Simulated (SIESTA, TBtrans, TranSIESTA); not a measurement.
# Green-function transport: Zr chain with one bond drawn out by 0.5 Å, part 3 of 4

How does Zr chain with one bond drawn out by 0.5 Å carry current as the voltage rises? The current runs along the third cell vector; the first and last atoms are layers of the leads.

SIESTA 5.4.2, TranSIESTA 5.4.2 and TBtrans 5.4.2; LDA, numerical atomic orbitals (DZP), PseudoDojo norm-conserving files converted to PSML; Green functions with half-infinite leads (the session's first sound run).

So far, transmission at the Fermi level: step 4 (transmission at zero bias) 4.12. Also open channels of the lead: step 4 5.99.

## 5. Self-consistent junction under bias, bias -0.3 V

This step: LDA, numerical atomic orbitals (DZP), PseudoDojo norm-conserving files converted to PSML; open system by non-equilibrium Green functions (TranSIESTA 5.4.2).

The lower lead's level is set to -0.15 eV and the upper one's to +0.15 eV. The run starts from the density of the voltage before, since a large jump in bias often fails to converge.

The input, DEV.fdf:

```
SystemLabel DEV
NumberOfAtoms 10
NumberOfSpecies 1
%block ChemicalSpeciesLabel
  1 40 Zr
%endblock ChemicalSpeciesLabel
LatticeConstant 1.0 Ang
%block LatticeVectors
  9.000000 0.000000 0.000000
  0.000000 9.000000 0.000000
  0.000000 0.000000 26.500000
%endblock LatticeVectors
AtomicCoordinatesFormat Ang
%block AtomicCoordinatesAndAtomicSpecies
  4.500000 4.500000 1.300000 1
  4.500000 4.500000 3.900000 1
  4.500000 4.500000 6.500000 1
  4.500000 4.500000 9.100000 1
  4.500000 4.500000 11.700000 1
  4.500000 4.500000 14.800000 1
  4.500000 4.500000 17.400000 1
  4.500000 4.500000 20.000000 1
  4.500000 4.500000 22.600000 1
  4.500000 4.500000 25.200000 1
%endblock AtomicCoordinatesAndAtomicSpecies
XC.Functional LDA
XC.Authors PW92
PAO.BasisSize DZP
PAO.EnergyShift 0.01 Ry
PAO.SplitNorm 0.15
Mesh.Cutoff 300 Ry
ElectronicTemperature 300 K
Spin non-polarized
MaxSCFIterations 120
SCF.MustConverge true
SCF.DM.Tolerance 0.002
SCF.H.Tolerance 0.03 eV
TS.SCF.DM.Tolerance 0.0001
TS.SCF.H.Tolerance 3.675e-04 Ry
SCF.Mixer.Method Pulay
SCF.Mixer.Weight 0.1
SCF.Mixer.History 4
WriteMullikenPop 1
%block kgrid.MonkhorstPack
  1 0 0 0.0
  0 1 0 0.0
  0 0 6 0.0
%endblock kgrid.MonkhorstPack
%block TS.Elecs
  Left
  Right
%endblock TS.Elecs
%block TS.Elec.Left
  HS ELEC.TSHS
  DM-init bulk
  chemical-potential Left
  semi-inf-direction -A3
  electrode-position 1
  bulk true
  Eta 0.0001 eV
  Out-of-core true
  tbt.Out-of-core false
%endblock TS.Elec.Left
%block TS.Elec.Right
  HS ELEC.TSHS
  DM-init bulk
  chemical-potential Right
  semi-inf-direction +A3
  electrode-position end -1
  bulk true
  Eta 0.0001 eV
  Out-of-core true
  tbt.Out-of-core false
%endblock TS.Elec.Right
%block TS.ChemPots
  Left
  Right
%endblock TS.ChemPots
%block TS.ChemPot.Left
  mu V/2
  contour.eq
    begin
      C-Left
      T-Left
    end
%endblock TS.ChemPot.Left
%block TS.Contour.C-Left
  part circle
  from -70.0 eV + V/2 to -10 kT + V/2
  points 40
  method g-legendre
%endblock TS.Contour.C-Left
%block TS.Contour.T-Left
  part tail
  from prev to inf
  points 10
  method g-fermi
%endblock TS.Contour.T-Left
%block TS.ChemPot.Right
  mu -V/2
  contour.eq
    begin
      C-Right
      T-Right
    end
%endblock TS.ChemPot.Right
%block TS.Contour.C-Right
  part circle
  from -70.0 eV - V/2 to -10 kT - V/2
  points 40
  method g-legendre
%endblock TS.Contour.C-Right
%block TS.Contour.T-Right
  part tail
  from prev to inf
  points 10
  method g-fermi
%endblock TS.Contour.T-Right
TS.Elecs.Neglect.Principal true
TS.Contours.Eq.Pole 2.5 eV
%block TS.Contours.nEq
  neq
%endblock TS.Contours.nEq
%block TS.Contour.nEq.neq
  part line
  from -|V|/2 - 5 kT to |V|/2 + 5 kT
  delta 0.02 eV
  method mid-rule
%endblock TS.Contour.nEq.neq
SaveElectrostaticPotential true
DM.UseSaveDM true
SolutionMethod transiesta
TS.Voltage -0.3 eV
TS.SCF.dQ.Converge false
TS.Contours.nEq.Eta 0.005 eV
```

On the command line:

```
> OMP_NUM_THREADS=1 mpirun -n 2 siesta DEV.fdf > main.scf-0.3.out
```

What it wrote:

```text
[set-up: chosen lines alone; mixer, timer, moment and ruler lines and repeats of a warning are left out throughout]
                           *  WELCOME TO SIESTA  *
reinit: Reading from file DEV.fdf
reinit: System Label: DEV
Semicore shell(s) with  8 electrons included in the valence for Zr
# WARNING: This information might be incomplete!
siesta: System type = chain
initatomlists: Number of atoms, orbitals, and projectors:     10   190   180
redata: Spin configuration                          = none
redata: Mesh Cutoff                                 =   300.0000 Ry
redata: Max. number of SCF Iter                     =      120
Total number of electrons:   120.000000
siesta: k-grid: Number of k-points = 4
ts: Voltage                                         =   -0.3000 Volts
ts: Electronic temperature                          =  300.000000 K
ts: Solution method                                 =    BTD
ts:           >> Electrodes <<
ts: >> Left
ts:   Semi-infinite direction for electrode         = negative wrt. E3
ts:   Chemical shift                                =   -0.150000 eV
ts:   Electronic temperature                        =  300.000000 K
ts:   Bulk H, S in electrode region                 =    T
ts: >> Right
ts:   Semi-infinite direction for electrode         = positive wrt. E3
ts:   Chemical shift                                =    0.150000 eV
ts:   Electronic temperature                        =  300.000000 K
ts:   Bulk H, S in electrode region                 =    T
ts:            >> Residual contour <<
ts:    Number of poles                              =   16
ts:    Number of poles                              =   16
ts:          >> Equilibrium contour <<
ts:         >> non-Equilibrium contour <<
 Left principal cell is perfect!
 Right principal cell is perfect!
Attempting to read DM, EDM from TSDE file... Succeeded...
                     *  WELCOME TO TRANSIESTA  *
InitMesh: MESH = 96 x 96 x 288 = 2654208
InitMesh: Mesh cutoff (required, used) =   300.000   314.456 Ry
[...]
transiesta: Charge distribution, target =    120.00000
Total charge                  [Q]  :    119.98592
Device                        [D]  :     47.04266
Left                          [E1] :    35.00227
Left                 / device [C1] :     0.97049
Right                         [E2] :    35.00227
Right                / device [C2] :     0.97049
Other                         [O]  :      0.99773
Excess charge                [dQ]  : -1.40795E-02
ts-q:         D        E1        C1        E2        C2         dQ
ts-q:    46.541    35.002     0.799    35.002     1.036 -0.622E+00
[...]
iscf     Eharris(eV)        E_KS(eV)     FreeEng(eV)     dDmax    Ef(eV) dHmax(eV)
ts-scf:    1   -16949.937780   -16955.094141   -16955.094141  0.109138 -3.201748  4.757974
ts-q:    51.624    35.002     1.267    35.002     1.065  0.496E+01
ts-scf:    2   -16772.990638   -16924.991358   -16924.991358  1.035146 -3.201748 44.273429
ts-q:    46.674    35.002     0.969    35.002     1.006 -0.349E+00
ts-scf:    3   -16922.908552   -16958.365493   -16958.365493  1.036738 -3.201748  3.825752
ts-q:    46.785    35.002     0.932    35.002     1.011 -0.270E+00
ts-scf:    4   -16957.639201   -16957.998518   -16957.998518  0.020847 -3.201748  2.755449
ts-q:    46.870    35.002     0.948    35.002     0.989 -0.191E+00
ts-scf:    5   -16957.816395   -16957.899506   -16957.899506  0.011707 -3.201748  1.693821
ts-q:    46.952    35.002     0.957    35.002     0.989 -0.997E-01
ts-scf:    6   -16958.698457   -16958.285366   -16958.285366  0.008971 -3.201748  0.993350
ts-q:    47.068    35.002     0.960    35.002     0.981  0.113E-01
ts-scf:    7   -16958.390809   -16958.344002   -16958.344002  0.016501 -3.201748  0.254142
ts-q:    47.035    35.002     0.956    35.002     0.983 -0.236E-01
ts-scf:    8   -16958.264108   -16958.310404   -16958.310404  0.002949 -3.201748  0.134101
ts-q:    47.054    35.002     0.956    35.002     0.983 -0.487E-02
ts-scf:    9   -16958.524717   -16958.415906   -16958.415906  0.005449 -3.201748  0.083430
ts-q:    47.042    35.002     0.957    35.002     0.982 -0.160E-01
ts-scf:   10   -16958.421974   -16958.420331   -16958.420331  0.001166 -3.201748  0.082573
ts-q:    47.051    35.002     0.956    35.002     0.982 -0.903E-02
ts-scf:   11   -16958.618364   -16958.518896   -16958.518896  0.006828 -3.201748  0.044195
ts-q:    47.044    35.002     0.956    35.002     0.982 -0.158E-01
ts-scf:   12   -16958.521548   -16958.521075   -16958.521075  0.000999 -3.201748  0.017826
ts-q:    47.045    35.002     0.956    35.002     0.982 -0.147E-01
ts-scf:   13   -16958.512942   -16958.516866   -16958.516866  0.000152 -3.201748  0.009282
ts-q:    47.044    35.002     0.956    35.002     0.982 -0.147E-01
ts-scf:   14   -16958.500848   -16958.508886   -16958.508886  0.000480 -3.201748  0.008852
ts-q:    47.045    35.002     0.957    35.002     0.982 -0.144E-01
ts-scf:   15   -16958.484673   -16958.496734   -16958.496734  0.000525 -3.201748  0.005139
ts-q:    47.045    35.002     0.957    35.002     0.982 -0.143E-01
ts-scf:   16   -16958.484503   -16958.490605   -16958.490605  0.000222 -3.201748  0.003580
ts-q:    47.045    35.002     0.957    35.002     0.982 -0.142E-01
ts-scf:   17   -16958.484782   -16958.487676   -16958.487676  0.000355 -3.201748  0.002499
ts-q:    47.045    35.002     0.957    35.002     0.982 -0.133E-01
ts-scf:   18   -16958.484219   -16958.485837   -16958.485837  0.000196 -3.201748  0.005662
ts-q:    47.045    35.002     0.957    35.002     0.982 -0.140E-01
ts-scf:   19   -16958.485408   -16958.485707   -16958.485707  0.000134 -3.201748  0.001273
ts-q:    47.045    35.002     0.957    35.002     0.982 -0.139E-01
ts-scf:   20   -16958.487099   -16958.486398   -16958.486398  0.000044 -3.201748  0.000814
SCF Convergence by DM+H criterion
max |DM_out - DM_in|         :     0.0000435112
max |H_out - H_in|      (eV) :     0.0008144426
     Q(TS) - Q(dev)          :    -0.0139332842
SCF cycle converged after 20 iterations
[...]
siesta: E_KS(eV) =           -13738.2367
[...]
Max    1.698658    constrained
[...]
Max    1.698658    constrained
[...]
transiesta: Charge distribution, target =    120.00000
Total charge                  [Q]  :    119.98607
Device                        [D]  :     47.04481
Left                          [E1] :    35.00227
Left                 / device [C1] :     0.95684
Right                         [E2] :    35.00227
Right                / device [C2] :     0.98215
Other                         [O]  :      0.99773
Excess charge                [dQ]  : -1.39333E-02
[...]
siesta: Final energy (eV):
siesta:  Band Struct. =   -3051.141997
siesta:       Kinetic =    3971.382481
siesta:       Hartree =    8911.943415
siesta:         Edftu =       0.000000
siesta:       Eso     =       0.000000
siesta:    Ext. field =       0.000000
siesta:         Exch. =   -2423.566342
siesta:         Corr. =    -267.677858
siesta:     Bulk bias =       0.000000
siesta:   Exch.-corr. =   -2691.244200
siesta:  Ion-electron =  -22619.390161
siesta:       Ion-ion =   -1310.928233
siesta:       Ekinion =       0.000000
siesta: D3 dispersion =       0.000000
siesta:         Total =  -13738.236699
ts:         E-dN  =       0.125289
ts:     Band Stru =   -1237.079864
ts:       Kinetic =    1592.586853
ts:      Ion-elec =  -23460.844232
ts:         Total =  -16958.486398
siesta:         Fermi =      -3.201748
siesta: Atomic forces (eV/Ang):
siesta:      1    0.000000    0.000000    0.131701
siesta:      2    0.000000    0.000000    0.005516
siesta:      3   -0.000000    0.000000   -1.012984
siesta:      4    0.000000    0.000000    1.698658
siesta:      5    0.000000    0.000000   -0.536073
siesta:      6   -0.000000    0.000000    0.590492
siesta:      7   -0.000000    0.000000   -0.816512
siesta:      8    0.000000    0.000000    0.007628
siesta:      9    0.000000    0.000000   -0.098091
siesta:     10   -0.000000    0.000000    0.145441
siesta: ----------------------------------------
siesta:    Tot    0.000000    0.000000    0.115778
[...]
WARNING: BASIS_ENTHALPY and BASIS_HARRIS_ENTHALPY files are deprecated. They will be removed in future releases.
[...]
Mulliken Atomic Populations:
Atom #   charge [q] valence [e]  Species
     1    -0.000000   12.000000  Zr
     2     0.001203   11.998797  Zr
     3     0.019243   11.980757  Zr
     4    -0.056080   12.056080  Zr
     5     0.050607   11.949393  Zr
     6     0.035894   11.964106  Zr
     7    -0.044722   12.044722  Zr
     8     0.010525   11.989475  Zr
     9    -0.002736   12.002736  Zr
    10     0.000000   12.000000  Zr
--------------------
 Total     0.013933
[...]
dhscf: Vacuum level (max, mean) =   -0.124559   -0.316286 eV
[...]
Job completed
Job completed
```

Run time: 25 s. Hardware: 2 MPI ranks of Arm Neoverse V1, shared host; peak memory 0.75 GiB.

Numbers from this step:

```yaml
excess_charge_of_the_open_region: -0.0139 e
```

Electrostatic, mean over the points within 1.5 Å of the atoms' projections. Table of potential energy less that at 0 V, bias -0.3 V by z:

```tsv
z (Å)	potential energy less that at 0 V, bias -0.3 V (eV)
0.0	-0.150
0.5	-0.149
1.0	-0.148
1.5	-0.148
2.0	-0.147
2.5	-0.147
3.0	-0.147
3.5	-0.147
4.0	-0.148
4.5	-0.150
5.0	-0.154
5.5	-0.160
6.0	-0.163
6.5	-0.164
7.0	-0.160
7.5	-0.136
8.0	-0.109
8.5	-0.114
9.0	-0.157
9.5	-0.107
10.0	-0.0435
10.5	-0.0385
11.0	-0.0958
11.5	-0.203
12.0	-0.186
12.5	-0.0823
13.0	-0.0166
13.5	0.0170
14.0	0.00527
14.5	-0.121
15.0	-0.157
15.5	0.00271
16.0	0.0567
16.5	-0.0223
17.0	-0.211
17.5	-0.283
18.0	-0.0747
18.5	0.103
19.0	0.172
19.5	0.174
20.0	0.169
20.5	0.176
21.0	0.174
21.5	0.165
22.0	0.158
22.5	0.154
23.0	0.152
23.5	0.150
24.0	0.149
24.5	0.149
25.0	0.150
25.5	0.150
26.0	0.151
```

The open region is not held to a fixed charge; it ends 0.014 electron under neutrality, which is small. The potential overshoots the leads' levels inside the junction.

## 6. Transmission and current under bias, bias -0.3 V

This step: LDA, numerical atomic orbitals (DZP), PseudoDojo norm-conserving files converted to PSML; open system by non-equilibrium Green functions (TBtrans 5.4.2).

The transmission is formed anew from the Hamiltonian under bias, and the current is its integral weighted by the difference of the leads' Fermi functions.

The input, TBT.fdf:

```
TS.Voltage -0.3 eV
%block TBT.k
  1 0 0 0.0
  0 1 0 0.0
  0 0 1 0.0
%endblock TBT.k
%block TBT.Contour.line
  from -2.0125 eV to 2.0125 eV
  delta 0.025 eV
  method mid-rule
%endblock TBT.Contour.line
TBT.T.Bulk true
TBT.DOS.Gf true
TBT.T.Eig 3
TBT.Elecs.Eta 0.0001 eV
TBT.DOS.A true
TBT.Current.Orb true
%include DEV.fdf
```

On the command line:

```
> OMP_NUM_THREADS=1 mpirun -n 2 tbtrans TBT.fdf > main.tbt-0.3.out
```

What it wrote:

```text
[set-up: chosen lines alone; mixer, timer, moment and ruler lines and repeats of a warning are left out throughout]
                           *  WELCOME TO TBtrans  *
reinit: Reading from file TBT.fdf
reinit: System Label: DEV
tbt: Number of transport k-points = 1
tbt: Electronic temperature (reference)             =  300.0000 K
tbt: Voltage                                        =   -0.3000 Volts
tbt:           >> Electrodes <<
tbt: >> Left
tbt:   Chemical shift                               =   -0.150000 eV
tbt:   Electronic temperature                       =  300.000000 K
tbt:   Electrode self-energy imaginary Eta          =  0.1000E-03 eV
tbt: >> Right
tbt:   Chemical shift                               =    0.150000 eV
tbt:   Electronic temperature                       =  300.000000 K
tbt:   Electrode self-energy imaginary Eta          =  0.1000E-03 eV
ts:              >> TBtrans contour <<
 Left principal cell is perfect!
 Right principal cell is perfect!
Region (4): [A]-device
  [ 4 -- 7 ]
  [ 1 -- 3 ]
  [ 4 -- 5 ]
  [ 8 -- 10 ]
  [ 6 -- 7 ]
Region (3): [TRI] device region
tbt: [memory] sum of electrode and sparse: 800.125 kB
tbt: Estimated file size of DEV.TBT.nc: 3.119 MB
[...]
Currents (ensure entire Fermi function window):
Left -> Right, V [V] / I [A]: -.300000     V / -.343865E-04 A
Left -> Right, V [V] / P [W]: -.300000     V / -.529182E-05 W
```

It took 2.6 s on 2 MPI ranks; peak memory 0.19 GiB.

Numbers from this step:

```yaml
transmission_at_the_fermi_level: 2.913
current: -6.88e-5 A, both spins
```

One spin; bias -0.3 V. Table of transmission by energy, zero at the mean Fermi level:

```tsv
energy (eV)	transmission
-2.000	0.988
-1.800	0.992
-1.600	0.996
-1.400	1.22
-1.200	1.80
-1.000	1.89
-0.800	2.48
-0.600	2.63
-0.400	2.75
-0.200	2.84
0.000	2.91
0.200	3.76
0.275	3.80
0.400	3.78
0.600	3.75
0.800	3.62
1.000	3.32
1.200	1.66
1.400	1.52
1.600	1.40
1.800	1.33
2.000	1.18
```

The current is -68.8 μA for both spins, so I/V is 2.96 G0. TBtrans prints one spin, half of that. It rests on the potential of the step before, which overshoots the leads' levels, so it shares that doubt. By hand: Landauer's sum over the window from -0.15 to 0.15 eV: T at five even points is 2.86, 2.89, 2.91, 2.93, 3.39, Simpson's rule gives a mean of 2.95, and I ≈ 77.48 µS × 2.95 × -0.3 V = -68.5 μA, with sharp Fermi edges.

## 7. The open system under bias, bias -0.6 V

This step: LDA, numerical atomic orbitals (DZP), PseudoDojo norm-conserving files converted to PSML; open system by non-equilibrium Green functions (TranSIESTA 5.4.2).

The bias moves on to -0.6 V from the last converged density.

DEV.fdf: that of step 5 with these lines changed.

```diff
@@ -132,3 +132,3 @@
 SolutionMethod transiesta
-TS.Voltage -0.3 eV
+TS.Voltage -0.6 eV
 TS.SCF.dQ.Converge false
```

On the command line:

```
> OMP_NUM_THREADS=1 mpirun -n 2 siesta DEV.fdf > main.scf-0.6.out
```

What it wrote:

```text
[...]
initatomlists: Number of atoms, orbitals, and projectors:     10   190   180
siesta: k-grid: Number of k-points = 4
ts: Voltage                                         =   -0.6000 Volts
Attempting to read DM, EDM from TSDE file... Succeeded...
InitMesh: MESH = 96 x 96 x 288 = 2654208
[...]
iscf     Eharris(eV)        E_KS(eV)     FreeEng(eV)     dDmax    Ef(eV) dHmax(eV)
[...]
ts-scf:   13   -16958.288457   -16958.295139   -16958.295139  0.000113 -3.201748  0.003754
ts-q:    47.057    35.002     0.940    35.002     0.986 -0.142E-01
[...]
ts-q:    47.057    35.002     0.940    35.002     0.986 -0.143E-01
ts-scf:   16   -16958.285568   -16958.289797   -16958.289797  0.000089 -3.201748  0.002009
[...]
SCF Convergence by DM+H criterion
max |DM_out - DM_in|         :     0.0000893036
max |H_out - H_in|      (eV) :     0.0020087281
     Q(TS) - Q(dev)          :    -0.0142877644
SCF cycle converged after 16 iterations
Total charge                  [Q]  :    119.98571
Excess charge                [dQ]  : -1.42878E-02
siesta:         Total =  -13738.040099
siesta:         Fermi =      -3.201748
dhscf: Vacuum level (max, mean) =    0.026217   -0.316995 eV
Job completed
```

Run time: 21 s. Hardware: 2 MPI ranks; peak memory 0.79 GiB.

The potential energy less that at 0 V, bias -0.6 V oscillates, so the rows of the table below give means over windows of 1 Å about each position, cut where the curve ends. Its maxima inside the range that stand out by 2 % of the span (Å: eV): 8.3: -0.214, 10.3: -0.0722, 13.9: 0.0454, 15.9: 0.101, 20.7: 0.334. Its minima: 6.5: -0.330, 9.0: -0.310, 11.7: -0.415, 14.8: -0.172, 17.4: -0.314.

Electrostatic, mean over the points within 1.5 Å of the atoms' projections. The potential energy less that at 0 V, bias -0.6 V by z; means over each step:

```tsv
z (Å)	potential energy less that at 0 V, bias -0.6 V (eV)
0	-0.299
1	-0.296
2	-0.293
3	-0.292
4	-0.295
5	-0.307
6	-0.326
7	-0.315
8	-0.235
9	-0.272
10	-0.110
11	-0.207
12	-0.330
13	-0.0569
14	0.0122
15	-0.0955
16	0.0709
17	-0.202
18	-0.0443
19	0.296
20	0.329
21	0.327
22	0.306
23	0.297
24	0.295
25	0.297
26	0.300
```

The open region is not held to a fixed charge; it ends 0.014 electron under neutrality, which is small. The potential overshoots the leads' levels inside the junction.

(Continued in part 4 of 4.)

[Logs are printed without paths, hosts, clocks, repeated set-up lines and the standing remarks that a program may print on its own settings, such as how far it seeks lower states.]

[Hosts, paths, dates, database ids (printed as entryN), source tags and the programs' standing remarks are cut or masked in the printed files.]

[The hand estimate by Mott's formula is printed only where it lies within 25 % of the full integral.]
